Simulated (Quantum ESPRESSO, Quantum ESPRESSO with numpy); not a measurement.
Records of electronic-structure calculations.

```cif
data_ingap2
_symmetry_space_group_name_H-M 'P-4m2'
_symmetry_Int_Tables_number 115
_cell_length_a 4.0322
_cell_length_b 4.0322
_cell_length_c 5.7415
_cell_angle_alpha 90.000
_cell_angle_beta 90.000
_cell_angle_gamma 90.000
_cell_volume 93.35
loop_
_atom_site_label
_atom_site_type_symbol
_atom_site_symmetry_multiplicity
_atom_site_Wyckoff_symbol
_atom_site_fract_x
_atom_site_fract_y
_atom_site_fract_z
_atom_site_occupancy
Ga1 Ga 1 a 0.00000 0.00000 0.00000 1
In1 In 1 c 0.50000 0.50000 0.50000 1
P1 P 2 g 0.00000 0.50000 0.22920 1
_calc_subject 'InGaP2 (invented, CuAu-ordered zincblende type): band edges, effective masses and transport'
_calc_method 'DFT PBE, scalar-relativistic, plane waves, GBRV ultrasoft pseudopotentials'
_calc_program 'Quantum ESPRESSO 7.5 and Quantum ESPRESSO with numpy post-processing'
_calc_settings_of_one_run 'cutoff 45 Ry, 6×6×4 k-mesh, fixed occupations, SCF threshold 1.00e-11 Ry'
_calc_cost '8 runs, 7.7 min in all on 4 MPI ranks of Arm Neoverse V1, shared host (the runs of this entry)'
_calc_notes 'The structure was built from a prototype and need not be the compound’s stable phase. Semilocal functionals usually give gaps that are too small, and light masses that are too light along with them. Spin–orbit coupling is left out, which can shift and split bands of the heavier elements. The structure was built on a prototype and is not known to exist; its stability against other structures was not tested.'
_calc_gap '0.801 eV, direct'
_calc_valence_band_maximum 'Γ'
_calc_conduction_band_minimum 'Γ'
_calc_electron_masses_m '0.0655, 0.0655, 0.0807'
_calc_hole_masses_along_100_from_the_top_branch_down_m '2.77, 0.057'
_calc_hole_masses_along_001_from_the_top_branch_down_m '0.433, 0.433'
_calc_seebeck_coefficient_at_300_k_p_type_1e19_cm_minus3_x_y_z '305, 305, 281 µV/K'
```

[Launcher and loader lines and one remark on files are left out of these logs.]

[Logs are printed without paths, hosts, clocks, repeated set-up lines and the standing remarks that a program may print on its own settings, such as how far it seeks lower states.]

[Hosts, paths, dates, database ids (printed as entryN), source tags and the programs' standing remarks are cut or masked in the printed files.]
